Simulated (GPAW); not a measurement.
Computed results, one entry a study.

Ga K ELNES/XANES of zinc-blende (GaAs)₁₋ₓ(GaP)ₓ at x = 0 from DFT. It takes space group F-43m (No. 216, cubic). Conventional cell: a = 5.653 Å, b = 5.653 Å, c = 5.653 Å, α = 90.00°, β = 90.00°, γ = 90.00°. Nearest to Ga lie 4 As at 2.45 Å. Nearest to As lie 4 Ga at 2.45 Å. 16-atom zinc-blende cell, 0 of 8 As sites taken by P at random, lattice constants typed for the ends and interpolated (Vegard). Farther neighbours are not listed. The calculation used X-ray absorption from dipole matrix elements to empty bands, plane-wave PAW PBE (and 1 further level or step) in GPAW 26.7.0, with absorber element Ga, edge K, core hole XCH, cutoff 400 eV, 3×3×3 k-mesh, smearing width 0.04 eV, charge keyword -1 e, hole distance 7.995 Å, k mesh spectrum 4×4×4, empty bands 185, core width tabulated 1.82 eV in one of its runs. The absorber and edge are Ga K, atom 1 of the ground-state input (counted from 1) and the surroundings are 4 As at 2.45 Å (tetrahedral). The highest intensity below 24 eV is 4.4 eV above the zero, height 1.86. It took 3 runs, 74 s in all on 4 MPI ranks of AMD EPYC 9R14 (Zen 4), shared host (the runs of this entry). The Ga K edge of atom 1, with 4 As at 2.45 Å (tetrahedral), has its highest intensity of the first 24 eV at 4.4 eV above the zero, 1.9 times the mean level of the first 20 eV (Gaussian full width 1.82 eV up to 4 eV, rising linearly to 3.5 eV at 25 eV). The script folds with a Gaussian, whereas the core hole's own line is a Lorentzian, so the onset is too steep and the first peak too high.

[Hosts, paths, dates, database ids (printed as entryN), source tags and the programs' standing remarks are cut or masked in the printed files.]

[Lists of maxima count a maximum above −3 eV only where it reaches 4 % of the highest in the window and stands out from its surroundings by 2 % of it (1.5 % where it reaches 55 %); shoulders and weaker maxima are passed over, and of the rest the first, up to two pre-edge ones and the few strongest are named.]
